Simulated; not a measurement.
**cyanogen, between Au (111) faces with adatoms**

Aim: how well does this molecule conduct, and through which levels?

Main program and level: unnamed code; DFT PBE, plane waves, PAW; relaxation of a junction, electrodes held but for their tips, in the first sound run; inputs show where later runs differ.

This is a report of a sequence of runs, with most program output left out.

### Step 1. Starting point

The cell holds 51 atoms: 47 Au, 2 N and 2 C. Its edges and angles: a = 8.825 Å, b = 8.825 Å, c = 22.379 Å, α = 90.0°, β = 90.0°, γ = 60.0°. Electrodes: Au (111) 3x3 face with an adatom; the apex atoms were set 8.305 Å apart; the free molecule is N#CC#N. Regions: lower lead, 28 atoms (28 Au); bridge, 4 atoms (2 N and 2 C); upper lead, 19 atoms (19 Au). The structure is stacked along c, and the current runs across the ab planes.

### Step 2. Relaxation of the scattering region

The bridge and the electrodes' tips relax, while 45 atoms stay at the lead's spacing, so that the ends still repeat as a lead.

Contents of input.yaml:

```yaml
crystal:
  lattice:
    - [8.8246926292, 0.0, 0.0]
    - [4.4123463146, 7.6424079975, 0.0]
    - [0.0, 0.0, 22.3790190291]
  atoms:
    - { symbol: Au, position: [0.833333333, 0.833333333, 0.0] }
    - { symbol: Au, position: [0.833333333, 0.166666667, 0.0] }
    - { symbol: Au, position: [0.833333333, 0.5, 0.0] }
    - { symbol: Au, position: [0.166666667, 0.833333333, 0.0] }
    - { symbol: Au, position: [0.166666667, 0.166666667, 0.0] }
    - { symbol: Au, position: [0.166666667, 0.5, 0.0] }
    - { symbol: Au, position: [0.5, 0.833333333, 0.0] }
    - { symbol: Au, position: [0.5, 0.166666667, 0.0] }
    - { symbol: Au, position: [0.5, 0.5, 0.0] }
    - { symbol: Au, position: [0.944444444, 0.944444444, 0.107322717] }
    - { symbol: Au, position: [0.944444444, 0.277777778, 0.107322717] }
    - { symbol: Au, position: [0.944444444, 0.611111111, 0.107322717] }
    - { symbol: Au, position: [0.277777778, 0.944444444, 0.107322717] }
    - { symbol: Au, position: [0.277777778, 0.277777778, 0.107322717] }
    - { symbol: Au, position: [0.277777778, 0.611111111, 0.107322717] }
    - { symbol: Au, position: [0.611111111, 0.944444444, 0.107322717] }
    - { symbol: Au, position: [0.611111111, 0.277777778, 0.107322717] }
    - { symbol: Au, position: [0.611111111, 0.611111111, 0.107322717] }
    - { symbol: Au, position: [0.055555556, 0.055555556, 0.214645433] }
    - { symbol: Au, position: [0.055555556, 0.388888889, 0.214645433] }
    - { symbol: Au, position: [0.055555556, 0.722222222, 0.214645433] }
    - { symbol: Au, position: [0.388888889, 0.055555556, 0.214645433] }
    - { symbol: Au, position: [0.388888889, 0.388888889, 0.214645433] }
    - { symbol: Au, position: [0.388888889, 0.722222222, 0.214645433] }
    - { symbol: Au, position: [0.722222222, 0.055555556, 0.214645433] }
    - { symbol: Au, position: [0.722222222, 0.388888889, 0.214645433] }
    - { symbol: Au, position: [0.722222222, 0.722222222, 0.214645433] }
    - { symbol: Au, position: [0.5, 0.5, 0.31445556] }
    - { symbol: "N", position: [0.500000008, 0.500000047, 0.413427727] }
    - { symbol: C, position: [0.500000012, 0.500000071, 0.465356537] }
    - { symbol: C, position: [0.499999915, 0.500000071, 0.534643464] }
    - { symbol: "N", position: [0.499999944, 0.500000046, 0.586572273] }
    - { symbol: Au, position: [0.5, 0.5, 0.68554444] }
    - { symbol: Au, position: [0.277777778, 0.277777778, 0.785354567] }
    - { symbol: Au, position: [0.277777778, 0.611111111, 0.785354567] }
    - { symbol: Au, position: [0.277777778, 0.944444444, 0.785354567] }
    - { symbol: Au, position: [0.611111111, 0.277777778, 0.785354567] }
    - { symbol: Au, position: [0.611111111, 0.611111111, 0.785354567] }
    - { symbol: Au, position: [0.611111111, 0.944444444, 0.785354567] }
    - { symbol: Au, position: [0.944444444, 0.277777778, 0.785354567] }
    - { symbol: Au, position: [0.944444444, 0.611111111, 0.785354567] }
    - { symbol: Au, position: [0.944444444, 0.944444444, 0.785354567] }
    - { symbol: Au, position: [0.388888889, 0.388888889, 0.892677283] }
    - { symbol: Au, position: [0.388888889, 0.722222222, 0.892677283] }
    - { symbol: Au, position: [0.388888889, 0.055555556, 0.892677283] }
    - { symbol: Au, position: [0.722222222, 0.388888889, 0.892677283] }
    - { symbol: Au, position: [0.722222222, 0.722222222, 0.892677283] }
    - { symbol: Au, position: [0.722222222, 0.055555556, 0.892677283] }
    - { symbol: Au, position: [0.055555556, 0.388888889, 0.892677283] }
    - { symbol: Au, position: [0.055555556, 0.722222222, 0.892677283] }
    - { symbol: Au, position: [0.055555556, 0.055555556, 0.892677283] }
kpoints:
  mp_grid: { grid: [2, 2, 1] }
scf:
  occupations: { method: fermi_dirac, width: 0.1 }
hamiltonian:
  xc: pbe
relax:
  constraints:
    - { sites: [0, 1, 2, 3, 4, 5, 6, 7, 8, 9, 10, 11, 12, 13, 14, 15, 16, 17, 18, 19, 20, 21, 22, 23, 24, 25, 26, 33, 34, 35, 36, 37, 38, 39, 40, 41, 42, 43, 44, 45, 46, 47, 48, 49, 50] }
  f_tol: 0.05
  max_steps: 35
```

Run with:

```bash
> dft run input.yaml --threads 4 --pin off --max-ram 16384MiB --backend cpu --events-out ev --progress --plain --runs-dir out
```

The job ended after 3.5 min (4 threads of Arm Neoverse V1, shared host; peak memory 5.9 GiB; 14 min of CPU time).

This run has no spin polarisation although its electron count is odd.

The steps of the relaxation:

```csv
step,energy less that of the first step (eV),largest force component (eV/Å)
1,0.0000,6.0648
2,-0.4598,2.9068
3,-0.5260,1.2766
4,-0.5431,0.3183
5,-0.5446,0.0441
6,-0.5446,0.0447
```

Forces are held to the 12 operations that the run works with; a distortion that breaks them can't arise in this run.

The atoms that moved most (Å):

```csv
atom,dx,dy,dz,length
C31,0.000,0.000,-0.091,0.091
C30,0.000,0.000,0.091,0.091
N32,0.000,0.000,-0.069,0.069
N29,0.000,0.000,0.069,0.069
Au33,0.000,0.000,-0.045,0.045
Au28,0.000,0.000,0.045,0.045
```

Numbers from this step:

```
energy at zero smearing : -619276.6370 eV
```

The largest force component on a free atom ends at 0.045 eV/Å, under the limit of 0.05. The apex atoms end 8.22 Å apart, and their nearest bridge atoms lie at 2.24 Å (Au–N) and 2.24 Å (Au–N).

### Step 3. Transmission

This step: DFT PBE, plane waves, PAW; transmission of a junction between electrodes.

The cell is now read as a scatterer between two semi-infinite leads, named by two sites one period apart. The scattering states in its self-consistent potential are matched to the leads' states at each energy. A mesh across the current samples the surface zone of the faces.

Contents of input.yaml:

```yaml
crystal:
  lattice:
    - [8.8246926292, 0.0, 0.0]
    - [4.4123463146, 7.6424079975, 0.0]
    - [0.0, 0.0, 22.3790190291]
  atoms:
    - { symbol: Au, position: [0.8333333333, 0.8333333333, 0.0] }
    - { symbol: Au, position: [0.833333333, 0.166666667, 0.0] }
    - { symbol: Au, position: [0.833333333, 0.5, 0.0] }
    - { symbol: Au, position: [0.166666667, 0.833333333, 0.0] }
    - { symbol: Au, position: [0.1666666667, 0.1666666667, 0.0] }
    - { symbol: Au, position: [0.166666667, 0.5, 0.0] }
    - { symbol: Au, position: [0.5, 0.833333333, 0.0] }
    - { symbol: Au, position: [0.5, 0.166666667, 0.0] }
    - { symbol: Au, position: [0.5, 0.5, 0.0] }
    - { symbol: Au, position: [0.9444444443, 0.9444444443, 0.107322717] }
    - { symbol: Au, position: [0.944444444, 0.277777778, 0.107322717] }
    - { symbol: Au, position: [0.9444444443, 0.6111111113, 0.107322717] }
    - { symbol: Au, position: [0.277777778, 0.944444444, 0.107322717] }
    - { symbol: Au, position: [0.277777778, 0.277777778, 0.107322717] }
    - { symbol: Au, position: [0.277777778, 0.611111111, 0.107322717] }
    - { symbol: Au, position: [0.6111111113, 0.9444444443, 0.107322717] }
    - { symbol: Au, position: [0.611111111, 0.277777778, 0.107322717] }
    - { symbol: Au, position: [0.611111111, 0.611111111, 0.107322717] }
    - { symbol: Au, position: [0.0555555557, 0.0555555557, 0.214645433] }
    - { symbol: Au, position: [0.0555555557, 0.3888888887, 0.214645433] }
    - { symbol: Au, position: [0.055555556, 0.722222222, 0.214645433] }
    - { symbol: Au, position: [0.3888888887, 0.0555555557, 0.214645433] }
    - { symbol: Au, position: [0.388888889, 0.388888889, 0.214645433] }
    - { symbol: Au, position: [0.388888889, 0.722222222, 0.214645433] }
    - { symbol: Au, position: [0.722222222, 0.055555556, 0.214645433] }
    - { symbol: Au, position: [0.722222222, 0.388888889, 0.214645433] }
    - { symbol: Au, position: [0.722222222, 0.722222222, 0.214645433] }
    - { symbol: Au, position: [0.5, 0.5, 0.3164557018] }
    - { symbol: "N", position: [0.5, 0.5, 0.4165146371] }
    - { symbol: C, position: [0.5, 0.5, 0.4694009578] }
    - { symbol: C, position: [0.5, 0.5, 0.5305990422] }
    - { symbol: "N", position: [0.5, 0.5, 0.5834853629] }
    - { symbol: Au, position: [0.5, 0.5, 0.6835442982] }
    - { symbol: Au, position: [0.277777778, 0.277777778, 0.785354567] }
    - { symbol: Au, position: [0.277777778, 0.611111111, 0.785354567] }
    - { symbol: Au, position: [0.277777778, 0.944444444, 0.785354567] }
    - { symbol: Au, position: [0.611111111, 0.277777778, 0.785354567] }
    - { symbol: Au, position: [0.611111111, 0.611111111, 0.785354567] }
    - { symbol: Au, position: [0.6111111113, 0.9444444443, 0.785354567] }
    - { symbol: Au, position: [0.944444444, 0.277777778, 0.785354567] }
    - { symbol: Au, position: [0.9444444443, 0.6111111113, 0.785354567] }
    - { symbol: Au, position: [0.9444444443, 0.9444444443, 0.785354567] }
    - { symbol: Au, position: [0.388888889, 0.388888889, 0.892677283] }
    - { symbol: Au, position: [0.388888889, 0.722222222, 0.892677283] }
    - { symbol: Au, position: [0.3888888887, 0.0555555557, 0.892677283] }
    - { symbol: Au, position: [0.722222222, 0.388888889, 0.892677283] }
    - { symbol: Au, position: [0.722222222, 0.722222222, 0.892677283] }
    - { symbol: Au, position: [0.722222222, 0.055555556, 0.892677283] }
    - { symbol: Au, position: [0.0555555557, 0.3888888887, 0.892677283] }
    - { symbol: Au, position: [0.055555556, 0.722222222, 0.892677283] }
    - { symbol: Au, position: [0.0555555557, 0.0555555557, 0.892677283] }
kpoints:
  mp_grid: { grid: [4, 4, 1] }
scf:
  occupations: { method: fermi_dirac, width: 0.1 }
hamiltonian:
  xc: pbe
output:
  transmission:
    leads: [[42, 8]]
    e_range: [-1.26, 1.26]
    de: 0.035
    kmesh: [4, 4]
  dos: { projected: true, e_range: [-5, 4] }
  write_potential: true
  write_density: true
  volumetric_format: npy
  elf: true
```

Elapsed: 65 min, on 4 threads; peak memory 10 GiB; 4 h of CPU time.

Numbers from this step:

| Property | Result |
| --- | --- |
| energy at zero smearing | -619278.5415 eV |
| transmission at the energy nearest the Fermi level, one spin | 0.05493 |
| step of the lead's Hamiltonian | 32 meV |
| conductance of the junction | 0.05978 G₀ |
| conductance of the bulk lead, a 3×3 cell, mean over the mesh | 7.639 G₀ |
| channels of the bulk lead, one spin, mean over the mesh | 7.688 |

Transmission, one spin against energy, zero at the Fermi level:

energy (eV), log10 transmission, one spin and a bar from the least value:
```
    -1.26       -2.4 
    -1.19       -2.4 
    -1.08       -2.4 
    -1.01       -2.4 
    -0.91       -2.4 
    -0.84       -2.3 #
    -0.73       -2.3 ##
    -0.67       -2.2 ##
    -0.56       -2.1 ###
    -0.49       -2.0 ####
    -0.39       -1.9 #####
    -0.32       -1.8 ######
    -0.21       -1.7 ########
    -0.14       -1.5 ##########
    -0.04       -1.3 ############
     0.00       -1.3 #############
     0.04       -1.2 ##############
     0.14       -0.8 ##################
     0.21       -0.5 ######################
     0.32        0.2 #############################
     0.35        0.3 ##############################
     0.39        0.2 #############################
     0.49       -0.5 ######################
     0.56       -0.8 ##################
     0.67       -1.0 ###############
     0.73       -1.2 #############
     0.84       -1.4 ############
     0.91       -1.4 ###########
     1.01       -1.5 ##########
     1.08       -1.6 #########
     1.19       -1.6 ########
     1.26       -1.7 ########
```

Open channels of the lead, one spin against energy, zero at the Fermi level:

energy (eV), open channels of the lead, one spin and a bar from the least value:
```
   -1.190       5.69 
   -1.085       5.69 
   -1.015       5.69 
   -0.910       5.69 
   -0.805       5.69 
   -0.700       5.69 
   -0.595       5.81 ##
   -0.490       5.81 ##
   -0.385       6.56 ###########
   -0.315       6.56 ###########
   -0.210       7.69 #########################
   -0.105       7.69 #########################
    0.000       7.69 #########################
    0.105       7.31 #####################
    0.210       7.69 #########################
    0.315       7.31 #####################
    0.385       7.31 #####################
    0.490       7.31 #####################
    0.595       7.31 #####################
    0.700       7.31 #####################
    0.805       7.31 #####################
    0.910       7.31 #####################
    1.015       7.31 #####################
    1.085       8.06 ##############################
    1.190       8.06 ##############################
```

Planar mean of the electrostatic potential energy, less the Fermi level against z:

```csv
z (Å),"planar mean of the electrostatic potential energy, less the Fermi level (eV)"
0,-16.2
1,-0.0861
2,-12.5
3,-8.27
4,-3.06
5,-15.0
6,2.64
7,2.64
8,4.12
9,3.65
10,3.55
11,3.31
12,2.84
13,3.17
14,4.43
15,2.80
16,3.31
17,-8.38
18,-11.8
19,-0.358
20,-16.2
21,0.135
22,-12.8
```

Projected DOS an atom over height of the atomic layer and energy from the Fermi level. Layers: Au9 Au9 Au9 Au N C C N Au Au9 Au9 (hydrogen named only where alone); broadened by a Gaussian of 0.15 eV, since few k-points sample the long cell.

Values in states/eV, 22 rows by 11 columns, each cell a mean:
```
0.28 0.22 0.17 0.16 0.05 0.02 0.02 0.05 0.16 0.17 0.22
0.27 0.22 0.30 0.26 0.15 0.07 0.07 0.15 0.26 0.30 0.22
0.19 0.20 0.23 0.27 0.43 0.23 0.23 0.43 0.27 0.23 0.20
0.13 0.18 0.18 0.35 1.58 0.87 0.87 1.58 0.35 0.18 0.18
0.16 0.26 0.27 0.32 1.41 0.77 0.77 1.41 0.32 0.27 0.26
0.31 0.30 0.29 0.21 0.36 0.19 0.19 0.36 0.21 0.29 0.30
0.31 0.25 0.29 0.27 0.11 0.05 0.05 0.11 0.27 0.29 0.25
0.24 0.22 0.28 0.33 0.07 0.02 0.02 0.07 0.33 0.28 0.22
0.22 0.25 0.30 0.25 0.04 0.01 0.01 0.04 0.25 0.30 0.25
0.42 0.42 0.51 0.26 0.03 0.01 0.01 0.03 0.26 0.51 0.42
1.22 1.11 1.16 0.64 0.05 0.03 0.03 0.05 0.64 1.16 1.11
2.57 2.52 2.40 1.67 0.08 0.05 0.05 0.08 1.67 2.40 2.52
1.99 2.38 2.85 3.15 0.12 0.05 0.05 0.12 3.15 2.85 2.38
1.65 2.02 2.68 5.66 0.12 0.06 0.06 0.12 5.66 2.68 2.02
1.89 1.85 2.73 7.02 0.08 0.07 0.07 0.08 7.02 2.73 1.85
2.46 1.75 2.53 4.60 0.06 0.05 0.05 0.06 4.60 2.53 1.75
1.85 1.86 2.46 3.17 0.07 0.06 0.06 0.07 3.17 2.46 1.86
1.90 1.96 2.92 2.14 0.08 0.05 0.05 0.08 2.14 2.92 1.96
2.93 2.57 2.99 1.68 0.11 0.06 0.06 0.11 1.68 2.99 2.57
2.61 2.68 2.44 1.59 0.13 0.07 0.07 0.13 1.59 2.44 2.68
2.51 2.22 2.02 0.82 0.13 0.05 0.05 0.13 0.82 2.02 2.22
2.22 1.83 1.74 0.32 0.14 0.04 0.04 0.14 0.32 1.74 1.83
```
Columns: height of the atomic layer (Å) from 0 to 20.0 (not evenly spaced); rows upwards: energy from the Fermi level (eV) from -4.97 to 1.47.

Electrostatic potential energy in the ca plane at fractional y = 0.500, with atoms of Au and N and C within 0.2 Å of it. With pseudopotentials it is smooth inside the atoms' cores, unlike the true potential.

Ten even steps from '0' (-39 eV) to '9' (14 eV), each cell a mean:
```
99999999999999999999999999999975578987557999
99999999999999999999999999999987789998788987
99999999999999999999999999999999999999999983
99999999999999999999999999999999999999999971
99999999999999999999999999999999999999999972
99999999999999999999999999999998889998889985
99999999999999999999999999999986678987668998
99999999999999999999999999999975468986457999
99888999999999999999999998899975578987557999
87445899888877887888899864468987789998788987
73001588413413631342378610027999899999999983
61000386000000300000058400006999999999999971
72000487201101410110168500016999999999999972
85213788756756765675689731148998889998889985
98777899999988888999999987789986678987668998
99999999999999999999999999999975468986457999
99999999999999999999999999999975578987557999
99999999999999999999999999999987789998788987
99999999999999999999999999999999999999999983
99999999999999999999999999999999999999999971
99999999999999999999999999999999999999999972
99999999999999999999999999999998889998889985
99999999999999999999999999999986678987668998
99999999999999999999999999999975468986457999
```
Columns run along c (16.0 Å, from fractional 0.28 to 0.99 of the cell; values clipped at the 3rd and 97th percentile), rows up along a (8.8 Å). Atoms in or near the plane, at fractional coordinates: Au at (0.32, 0.50), N at (0.42, 0.50), C at (0.47, 0.50), C at (0.53, 0.50), N at (0.58, 0.50), Au at (0.68, 0.50).

ELF in the ca plane at fractional y = 0.500, with atoms of Au and N and C within 0.2 Å of it. It is the smooth field of the valence electrons, not physical close to the nuclei.

Ten even steps from '0' (0.00) to '9' (0.86), each cell a mean:
```
34432234443211000000000000000000000000112344
23322123332210000000000000000000000000012233
22221112222110000000000000000000000000011222
22211112222110000000000000000000000000001222
22211112222110000000000000000000000000001222
22221122322210000000000000000000000000011222
34332223433211111000000000000000000111112334
44432234443222222101122211112221101222212344
34432234443223333113555544445555411233322234
23322123322234554237888877777888841355432223
22221112222245665249879758966987962466643222
22211111222346876259539528933953972578753222
22211112222346775259759638945965962577643222
22221122222235664238989878878988952456532222
34332223432223443225766665566667621344322234
44432234443222332112333332233333211233222344
34432234443211111000011100001110000111112344
23322123332210000000000000000000000000012233
22221112222110000000000000000000000000011222
22211112222110000000000000000000000000001222
22211112222110000000000000000000000000011222
22221122322210000000000000000000000000011222
34332223433211000000000000000000000000012334
44432234443221000000000000000000000000112344
```
Columns run along c (16.0 Å, from fractional 0.09 to 0.80 of the cell), rows up along a (8.8 Å). Atoms in or near the plane, at fractional coordinates: Au at (0.32, 0.50), N at (0.42, 0.50), C at (0.47, 0.50), C at (0.53, 0.50), N at (0.58, 0.50), Au at (0.68, 0.50).

Valence density in the ca plane at fractional y = 0.500, with atoms of Au and N and C within 0.2 Å of it. It is the smooth field of the valence electrons, not physical close to the nuclei.

Ten steps, logarithmic in the rise over the least value, from '0' (0 e/Å³) to '9' (13 e/Å³), each cell a mean:
```
10000000000000000000000000001235542224543212
00000000000000000000000000000123332123332223
00000000000000000000000000000112221112222236
00000000000000000000000000000111111111111247
00000000000000000000000000000112211111221236
00000000000000000000000000000122321112332225
10000000000000000000000000001234432223443222
11110000000000000000000001111245543234553211
22222100111111111111100122222235542224543212
24565312333333233333321256642223332123332223
36887534566555455556542478874222221112222236
47999635677665555677753589984221111111111247
47998534666655555666653589974222211111221236
35776423454444344445432367753222321112332225
23443211222222122222211234432234432223443222
11111000000000000000000011111245543234553211
10000000000000000000000000001235542224543212
10000000000000000000000000000123332123332223
00000000000000000000000000000112221112222236
00000000000000000000000000000111111111111247
00000000000000000000000000000112211111221236
00000000000000000000000000000122321112332225
10000000000000000000000000000134432223443222
10000000000000000000000000001245543234553211
```
Columns run along c (16.0 Å, from fractional 0.28 to 0.99 of the cell), rows up along a (8.8 Å). Atoms in or near the plane, at fractional coordinates: Au at (0.32, 0.50), N at (0.42, 0.50), C at (0.47, 0.50), C at (0.53, 0.50), N at (0.58, 0.50), Au at (0.68, 0.50).

By hand: the program gives 6.8683 × 10^12 S/m² over the cell's cross-section of 67.44 Å² = 6.744 × 10^-19 m², so one cell conducts 4.632 × 10^-6 S. Divided by G0 = 2e²/h = 7.748 × 10^-5 S this is 0.0598 G0, a resistance of 216 kΩ.

The conductance is 0.0598 G₀. The value hangs on where a semilocal functional puts the molecule's levels, which is known only roughly. The lead's Hamiltonian steps by 32.0 meV, which the program calls too much for a lead. The largest term of the program's error estimate is 40 %, from the steps of its leads' Hamiltonians or their offsets.

(Part 1 of 2 ends here.)

[Logs are printed without paths, hosts, clocks, repeated set-up lines and the standing remarks that a program may print on its own settings, such as how far it seeks lower states.]

[Hosts, paths, dates, database ids (printed as entryN), source tags and the programs' standing remarks are cut or masked in the printed files.]
